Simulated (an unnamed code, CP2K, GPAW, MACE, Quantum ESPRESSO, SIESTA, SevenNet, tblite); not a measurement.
# Random packing of Ge3N4 (70 atoms) in other programs, against a plane-wave reference

Wanted: errors of other methods on random packing of Ge3N4 (70 atoms). A plane-wave run serves as the reference.

Main program and level: unnamed code; Kohn-Sham DFT, PBE, PAW, plane waves.

**1. The structure**

The cell holds 70 atoms: 30 Ge and 40 N. Cell: a = 9.946 Å, b = 9.946 Å, c = 9.946 Å, α = 90.0°, β = 90.0°, γ = 90.0°. 70 atoms (30 Ge, 40 N) packed at random in a cube at 4.62 g/cm³ and pushed apart as soft spheres, cations and anions kept from their own kind; a start for melting by ab initio MD, not an equilibrated structure. Then every atom was moved at random, 0.02 Å r.m.s. a Cartesian component.

Coordinates:

```xyz
70
Lattice="9.9460 0.0000 0.0000 0.0000 9.9460 0.0000 0.0000 0.0000 9.9460" Properties=species:S:1:pos:R:3 pbc="T T T"
Ge    4.2260    0.1416    6.4108
Ge    2.4295    5.5841    8.9518
Ge    4.3742    8.5574    3.1267
Ge    2.8326    2.9154    8.4493
Ge    0.1683    0.7348    8.2922
Ge    8.3679    0.9938    0.4854
Ge    7.4460    2.0588    4.8036
Ge    9.2139    4.0322    2.2682
Ge    6.8522    7.4677    4.6005
Ge    1.7999    3.4264    6.0130
Ge    6.2797    5.8006    8.0827
Ge    8.5429    6.2748    6.3175
Ge    8.6931    9.2503    2.9921
Ge    1.2784    6.4211    1.5882
Ge    9.1040    2.7261    6.7786
Ge    7.5818    4.7382    0.3080
Ge    6.4450    1.5034    2.2509
Ge    5.7245    4.0336    5.4572
Ge    1.5560    0.9541    1.3874
Ge    7.5426    7.8646    0.7519
Ge    3.9151    7.5318    7.8515
Ge    6.6011    1.4625    8.4415
Ge    6.3872    8.6877    7.2919
Ge    4.4686    5.8477    0.8866
Ge    3.7799    3.5445    2.4141
Ge    1.9975    8.5264    6.2253
Ge    2.6917    0.0349    8.9402
Ge    0.0268    1.9374    3.8465
Ge    4.5225    5.8729    3.6569
Ge    4.9036    8.5186    0.4762
N     3.5905    9.6590    1.8860
N     8.6561    1.0485    2.3129
N     7.2909    7.4477    8.2642
N     2.6646    6.9037    2.7847
N     9.3298    7.3477    9.5131
N     2.5738    1.0591    4.8517
N     1.5148    8.5141    8.5793
N     1.4840    9.6457    3.2499
N     8.1621    9.8440    7.2055
N     3.8835    4.0564    5.0632
N     2.2667    2.7867    3.2651
N     4.8549    1.5964    9.0099
N     9.4954    0.5744    5.2064
N     5.8265    4.0245    1.4157
N     6.2612    2.4940    6.6724
N     0.1508    8.1733    6.3237
N     4.0407    5.1967    7.9886
N     7.3666    3.7809    8.3628
N     8.2070    6.6201    2.0205
N     6.1618    6.3580    0.1978
N     3.5408    2.7249    0.7624
N     4.3070    9.3290    8.3505
N     7.2075    9.3901    4.7824
N     2.3874    1.4817    7.2143
N     3.1373    7.3959    0.4511
N     7.6813    9.3729    9.5970
N     9.6803    7.5316    3.6971
N     4.2933    8.8915    4.9247
N     6.0823    6.7819    3.0909
N     5.9925    7.1751    6.2551
N     1.3271    4.4410    0.9945
N     3.0976    6.8287    5.1461
N     4.7757    1.3797    3.0840
N     0.0700    3.8178    8.6186
N     8.9937    4.4520    6.0795
N     0.6797    5.2447    4.4396
N     7.6324    2.9990    3.1184
N     1.5179    5.4503    6.6642
N     0.3415    2.1395    0.2522
N     6.3810    9.6129    2.5035
```

**2. Plane-wave reference**

The PAW files are the set soft_2.

input.yaml reads:

```yaml
crystal:
  lattice:
    - [9.946, 0.0, 0.0]
    - [0.0, 9.946, 0.0]
    - [0.0, 0.0, 9.946]
  atoms:
    - { symbol: Ge, position: [0.42489, 0.01424, 0.64456] }
    - { symbol: Ge, position: [0.24427, 0.56144, 0.90004] }
    - { symbol: Ge, position: [0.43979, 0.86039, 0.31437] }
    - { symbol: Ge, position: [0.2848, 0.29312, 0.84952] }
    [... 60 atom lines left out ...]
    - { symbol: "N", position: [0.90425, 0.44762, 0.61125] }
    - { symbol: "N", position: [0.06834, 0.52732, 0.44637] }
    - { symbol: "N", position: [0.76738, 0.30153, 0.31353] }
    - { symbol: "N", position: [0.15261, 0.54799, 0.67004] }
    - { symbol: "N", position: [0.03434, 0.21511, 0.02536] }
    - { symbol: "N", position: [0.64156, 0.96651, 0.25171] }
kpoints:
  mp_grid: { grid: [1, 1, 1] }
hamiltonian:
  xc: pbe
scf:
  occupations: { method: fermi_dirac, width: 0.05 }
output:
  forces: true
  eigenvalues: true
  populations: true
  stress: true
```

Run with:

```bash
dft run input.yaml --threads 4 --pin off --max-ram 15872MiB --backend cpu --events-out ev --progress --plain --runs-dir out
```

Numbers of over 12 decimals in the logs are rounded to 6 here.

Output:

```text
[...]
Pseudopotentials: kind: paw
Pseudopotential: Ge, paw, valence charge 14, recommended cutoff 420 eV (normal), Ge.paw
Pseudopotential: N, paw, valence charge 5, recommended cutoff 420 eV (normal), N.paw
[...]
Crystal: 70 atoms, lattice volume = 983.887 Å³
Basis set: ecut = 420 eV, 19309 PW (Γ), exchange–correlation on 144×144×144 points (8 copies of the dense FFT grid, shifted against one another)
Bands: 380, of which v1, the nominal top of the filled ones, is band 310 counted from 1 (309 counted from 0)
Symmetry: 1 space group operations
Space group: P1 (ITA 1), of the structure as read, at distance tolerance 9.9e-5 Å
k-points: 1
[...]
Initial density: superposition of atomic densities (neutral atoms: chi_scale 0, normalization atom), corrected by the library's trained network
Initial wavefunctions: pseudopotential atomic-orbital guess
[...]
SCF iter   1: F=—  HF=-144086.408377 eV  |F-HF|=—  |Δ(HF+E_count)|=         —  Δρ=1.41e-2  dr2=3.14e0  ethr=1.77e-3  ⟨swp⟩=5.0  Hψ=1304  notcnv=0  defer=33
preconditioner: auto → LDOS  [metal: Δε(μ)=0.032 eV  Ē_g=17.648 eV  σ=0.050 eV  W_gap=0.16  n_scr=250 (ndim 8)  ℏωp=29.5 eV  f_vac=0.027  D(μ)=41.19/eV (n_scr^D=340)  β→1.0]
[...]
SCF iter  12: F=—  HF=-144086.123813 eV  |F-HF|=—  |Δ(HF+E_count)|=   8.88e-9  Δρ=2.73e-6  dr2=1.13e-7  ethr=8.70e-11  ⟨swp⟩=2.0  Hψ=346  notcnv=0  defer=35
SCF iter  13: F=-144086.123813 eV  HF=-144086.123813 eV  |F-HF|=1.52e-8  |Δ(HF+E_count)|=   1.83e-9  Δρ=1.13e-6  dr2=1.90e-8  ethr=1.61e-11  ⟨swp⟩=9.0  Hψ=1147  notcnv=0
SCF 1 converged in 13 iterations: F = -144086.123813 eV  dr2 = 1.90e-8
[...]
SCF converged after 13 iterations
Free energy (F): -144086.123813 eV
Harris-Foulkes:  -144086.123813 eV  (|F-HF|=1.52e-8)
Internal energy: -144085.756525 eV  (E = F + TS)
E sigma→0 (E₀):  -144085.940169 eV
Entropy (-TS):   -0.367287 eV (-5.247 meV/atom)
Fermi energy:    7.561727 eV
--- Per-component energies (eV) ---
[...]
Σ components = -144086.123813   (vs F -144086.123813, Δ=0.00e0)
--- Forces (eV/Å), atoms counted from 1 ---
  atom   1  Ge    -0.55433473     2.06680650    -2.17581173
  atom   2  Ge    -1.86076168    -0.73615425    -0.62678200
  atom   3  Ge    -0.07079896     0.78652092     1.01012719
  atom   4  Ge     1.72977618    -0.16797409     2.04516042
[...]
atom  70  N      0.86069192    -2.86755640     0.29551380
  max |Σ_I F_I| component: 3.98e-5 eV/Å
--- Stress (GPa, compression-positive) ---
       -6.522408      -0.914731       0.510894
       -0.914731      -5.928332      -0.540477
        0.510894      -0.540477      -4.089800
  P = ⅓ Tr σ = -5.5135 GPa (-55.135 kbar)
--- Band table (eV) ---
  k-point 0: bands = ["-17.5239", "-17.5095", "-17.4897", "-17.4817", [... 364 levels ...], "12.0819", "12.2496", "12.2952", "12.3969", "12.5162", "12.6194", "12.6694", "12.6868", "12.7560", "12.8827", "12.9635", "13.0184"]
--- Löwdin populations: 70 sites ---
  site symbol       q [e]
     0     Ge     13.2674
     1     Ge     13.3468
     2     Ge     12.9961
[...]
69      N      5.5827
  spilling = 0.003694 (of n_electrons = 620.000000)
```

Elapsed: 11 s, on 4 threads of Intel Xeon Platinum 8375C at 2.90GHz (Ice Lake), shared host; peak memory 1.4 GiB.

In the SCF lines HF is the Harris–Foulkes energy and dr2 the Hartree energy of the density residual, in eV; the loop may stop once dr2 is under the threshold and the program's other checks hold. Hψ counts applications of the Hamiltonian.

Numbers from this run:

| Item | Value |
| --- | --- |
| free energy | -144086.1238 eV |
| free energy per atom | -2058.3732 eV/atom |
| SCF cycles | 13 |
| pressure | -5.514 GPa |
| r.m.s. force component | 1.148 eV/Å |
| longest force | 3.763 eV/Å |
| Fermi energy | 7.562 eV |
| levels partly filled by over 2 per cent | 8 |
| spilling of the projection | 0.003694 |

Length of the force by element:

```tsv
element	coordination	atoms	mean length of the force (eV/Å)	spread	least	most
Ge	all	30	2.15	0.771	0.423	3.76
N	all	40	1.63	0.586	0.453	3.32
```

Löwdin charges by element (they lack the spilled electrons, 0.033 e an atom on average):

```tsv
element	coordination	atoms	mean charge (e)	spread	least	most
Ge	all	30	0.735	0.113	0.580	1.00
N	all	40	-0.494	0.120	-0.699	-0.238
```

The levels nearest the highest filled one (over half full), pooled over k-points and spins:

```tsv
level less the highest filled one (eV)	occupation
-0.245	1.99
-0.217	1.98
-0.157	1.94
-0.146	1.92
-0.0335	1.44
0	1.13
0.0411	0.727
0.0615	0.551
0.138	0.152
0.152	0.116
0.215	0.034
0.219	0.032
```

The run ends at a pressure of -5.51 GPa, with forces up to 3.8 eV/Å.

**3. Structure statistics**

Density 4.62 g/cm³, 14.06 Å³ an atom.

g(r), total and by pair (bins of 0.1 Å):

```tsv
r (Å)	total	N-N	N-Ge	Ge-Ge
1.75	0.00	0.00	0.00	0.00
1.85	2.12	0.00	4.33	0.00
1.95	0.85	0.00	1.74	0.00
2.05	0.68	0.00	1.38	0.00
2.15	0.56	0.00	1.14	0.00
2.25	0.69	0.00	1.42	0.00
2.35	1.73	2.10	2.13	0.00
2.45	1.50	1.98	1.74	0.00
2.55	0.63	0.60	0.90	0.00
2.65	1.40	1.53	1.11	1.95
2.75	1.96	1.69	1.22	4.41
2.85	1.02	1.44	0.72	1.08
2.95	1.32	1.01	1.13	2.40
3.05	1.10	1.05	1.12	1.13
3.15	0.93	0.79	0.99	1.04
3.25	0.99	1.57	0.68	0.82
3.35	1.05	1.13	1.04	0.92
3.45	0.83	0.99	0.88	0.44
3.55	0.83	1.16	0.62	0.83
3.65	1.15	1.10	1.12	1.31
3.75	0.73	0.63	0.69	0.99
3.85	0.89	0.79	0.89	1.05
3.95	0.71	0.94	0.54	0.79
4.05	1.25	1.62	0.91	1.49
4.15	0.65	0.68	0.50	1.02
4.25	1.06	0.71	1.41	0.77
4.35	0.98	0.57	1.17	1.20
4.45	0.92	0.94	1.09	0.44
4.55	1.24	1.14	1.35	1.09
4.65	1.11	1.09	0.93	1.61
4.75	0.85	1.13	0.75	0.61
4.85	0.96	1.12	1.00	0.59
4.95	0.93	0.92	0.90	1.00
```

**4. The ladder**

The programs:
- CP2K 2026.2: Gaussian basis with GTH pseudopotentials and a plane-wave density; labels give functional, basis (MOLOPT sets; SR short-range, UZH the newer set with its own potentials), grid cutoff/relative cutoff and solver (OT: orbital transformation; TRS4, TC2, SIGN: linear-scaling purification with its sparsity filter), or its built-in tight binding.
- GPAW 26.7.0: PAW with atomic orbitals (LCAO), plane waves or a real-space grid of spacing h.
- MACE: machine-learned potential, published weights.
- Quantum ESPRESSO 7.5: plane waves; labels (QE) give functional, pseudopotential set and cutoffs of waves/density.
- SIESTA 5.4.2: numerical atomic orbitals, whose automatically made sets are far from complete, with PseudoDojo norm-conserving potentials that we converted to its format (checked against plane waves on the same files for H, C, O, Si, Ge and Ca alone); labels give functional, basis size, energy shift and mesh cutoff.
- SevenNet: machine-learned potential, published weights.
- tblite 0.8.0: extended tight binding, driven from Python.

All use the same cell and atoms; the electronic-structure runs use the same k-mesh, and an electronic temperature of 580 K (0.05 eV) where levels are smeared.

Differences are against the plane-wave reference, forces as r.m.s. over components; share is that over the reference's r.m.s. force, slope the least-squares factor from reference forces to these. Total energies of different programs have different zeros and aren't compared.

```tsv
run	Δ force, r.m.s. (meV/Å)	share (%)	slope	Δ pressure (GPa)	cores	CPU time	memory (GiB)
reference	-	-	-	-	4	36 s	1.4
CP2K PBE+D3(BJ), DZVP-MOLOPT-SR, 600/50 Ry, diagonalisation	92.1	8.02	1.004	-0.0075	4	-	-
CP2K PBE, DZVP-MOLOPT-SR, 210/50 Ry, diagonalisation (coarse)	87.2	7.59	1.012	1.62	2	-	-
CP2K PBE, DZVP-MOLOPT-SR, 600/50 Ry, diagonalisation	76.4	6.66	1.015	1.60	4	-	-
CP2K PBE, SZV-MOLOPT-SR, 600/50 Ry, diagonalisation (coarse)	564	49.2	1.153	8.98	2	-	-
GPAW PBE, LCAO dzp, h 0.18 Å	264	23.0	1.059	-	1	-	-
GPAW PBE, LCAO sz(dzp), h 0.18 Å (coarse)	828	72.1	1.159	-	1	-	-
GPAW PBE, LCAO szp(dzp), h 0.18 Å (coarse)	438	38.2	1.086	-	1	-	-
GPAW PBE, plane waves 550 eV	101	8.77	1.025	-8.48	2	-	-
MACE MP-0b3 medium potential	582	50.6	0.648	-2.15	1	-	-
MACE MPA-0 medium potential	388	33.8	0.911	-0.478	1	-	-
QE PBE, sssp-1.3.0-efficiency, 60/480 Ry	9.07	0.790	0.997	-0.278	4	-	-
SIESTA PBE, DZ, shift 0.01 Ry, mesh 500 Ry (coarse)	564	49.1	1.126	3.30	1	-	-
SIESTA PBE, DZP, shift 0.01 Ry, mesh 150 Ry (coarse)	314	27.4	1.062	3.62	1	-	-
SIESTA PBE, DZP, shift 0.01 Ry, mesh 500 Ry	316	27.5	1.062	3.39	2	-	-
SIESTA PBE, DZP, shift 0.02 Ry, mesh 500 Ry	261	22.7	1.069	0.109	2	-	-
SIESTA PBE, SZ, shift 0.02 Ry, mesh 500 Ry (coarse)	848	73.8	1.225	3.87	1	-	-
SevenNet 0 potential	598	52.0	0.819	-2.84	1	-	-
tblite GFN1-xTB	740	64.5	0.670	-3.06	1	-	-
```

Rows marked coarse were listed beforehand as settings not expected to be converged; some can still land near the reference.

CPU time is summed over cores on a shared host, where runs went side by side, so it is rough.

Runs without a result: CP2K GFN1-xTB, diagonalisation (not converged, the SCF not settling).

Mean charges by element (e), by run and scheme:

```tsv
run	scheme	Ge	N
reference	Löwdin	+0.73	-0.49
CP2K PBE+D3(BJ), DZVP-MOLOPT-SR, 600/50 Ry, diagonalisation	Mulliken	+0.56	-0.42
CP2K PBE+D3(BJ), DZVP-MOLOPT-SR, 600/50 Ry, diagonalisation	Hirshfeld	+0.26	-0.19
CP2K PBE, DZVP-MOLOPT-SR, 600/50 Ry, diagonalisation	Mulliken	+0.56	-0.42
CP2K PBE, DZVP-MOLOPT-SR, 600/50 Ry, diagonalisation	Hirshfeld	+0.26	-0.19
SIESTA PBE, DZP, shift 0.01 Ry, mesh 500 Ry	Hirshfeld	+0.23	-0.17
SIESTA PBE, DZP, shift 0.02 Ry, mesh 500 Ry	Hirshfeld	+0.22	-0.16
tblite GFN1-xTB	Mulliken	+0.37	-0.28
```

The reference's Löwdin charges lack the electrons that the projection spills, 0.033 e an atom on average.

Within one program, basis, potentials and functional, energies share a zero. Each run against its twin at the usual cutoff or grid and solver:

```tsv
run	twin	Δ energy (meV/atom)	Δ force, r.m.s. (meV/Å)
CP2K PBE, DZVP-MOLOPT-SR, 210/50 Ry, diagonalisation	DZVP-MOLOPT-SR, 600/50 Ry, diagonalisation	-0.510	39.6
SIESTA PBE, DZP, shift 0.01 Ry, mesh 150 Ry	DZP, shift 0.01 Ry, mesh 500 Ry	-12.2	10.5
```

**5. Summary of results**

| Property | Result |
| --- | --- |
| reference r.m.s. force component | 1.15 eV/Å |
| nearest in forces | QE PBE, sssp-1.3.0-efficiency, 60/480 Ry, 0.79 % |
| farthest in forces | SIESTA PBE, SZ, shift 0.02 Ry, mesh 500 Ry (coarse), 74 % |

PBE on plane waves or a grid with other potentials, cutoffs or grids, coarse settings apart, differs from the reference by 0.79 % (QE PBE, sssp-1.3.0-efficiency, 60/480 Ry) to 8.8 % (GPAW PBE, plane waves 550 eV) of the r.m.s. force; this holds the reference's own error, so differences of a few per cent don't tell which side is nearer the exact PBE result (QE's 60 Ry are 816 eV, against the reference's 420 eV). The PBE runs in local orbitals, coarse settings apart, differ by 6.7 % (CP2K PBE, DZVP-MOLOPT-SR, 600/50 Ry, diagonalisation) to 27 % (SIESTA PBE, DZP, shift 0.01 Ry, mesh 500 Ry); basis, grid and potentials can all enter. Tight binding differs by 64 % (tblite GFN1-xTB); it is another model, with fitted parameters of its own, and the xTB methods hold dispersion. Machine-learned potentials differ by 34 % (MACE MPA-0 medium potential) to 52 % (SevenNet 0 potential); they were trained on other programs' data. Among those trained on PBE data the slope goes as low as 0.65, with a correlation of 0.87, so directions differ as well as sizes. Rows with another functional or a dispersion term differ by 8.0 % (CP2K PBE+D3(BJ), DZVP-MOLOPT-SR, 600/50 Ry, diagonalisation), which mixes the change of model with differences of basis and potentials. Runs with settings chosen to be coarse differ by 7.6 % (CP2K PBE, DZVP-MOLOPT-SR, 210/50 Ry, diagonalisation) to 74 % (SIESTA PBE, SZ, shift 0.02 Ry, mesh 500 Ry), their programs' other errors included. tblite GFN1-xTB: at 64 %, too far off to be of use; its pressure misses by -3.1 GPa. In pressure, CP2K PBE, SZV-MOLOPT-SR, 600/50 Ry, diagonalisation misses by +9.0 GPa, at the same functional. Charges hang on model, scheme and program or settings: among these rows the mean for Ge runs from +0.22 to +0.73 e. In the reference: counting bands leaves a spacing of only 0.041 eV (at Γ alone), which the smearing bridges: 8 levels are partly filled by over 2 %, so a gap, if any, is small at this level. In the reference: mean Löwdin charges: Ge +0.73, N -0.49 e (they miss 0.37 % of the electrons, so they add up to more than the cell's charge). Periodic xTB results under one method name differ between programs and library versions. The potentials hold different valence shells: 620 electrons in the reference, 320 in GPAW and 320 in CP2K with SZV-MOLOPT-SR; this bears on differences. GPAW's setups keep the filled d shell of Ge in the core. Machine-learned potentials mimic data converged in k, so the reference's own k-point error enters their differences. The reference's pressure of -5.5 GPa belongs to a cell and atoms that aren't relaxed at this level. The electronic-structure runs sample only Γ, in a cell whose shortest periodic width is 10 Å, which is coarse for a cell with partly filled levels.

[Also dropped from logs without a mark: logging warnings of Python, and SIESTA's first energy breakdown and zero terms.]

[Logs are printed without paths, hosts, clocks, repeated set-up lines and the standing remarks that a program may print on its own settings, such as how far it seeks lower states.]

[Hosts, paths, dates, database ids (printed as entryN), source tags and the programs' standing remarks are cut or masked in the printed files.]
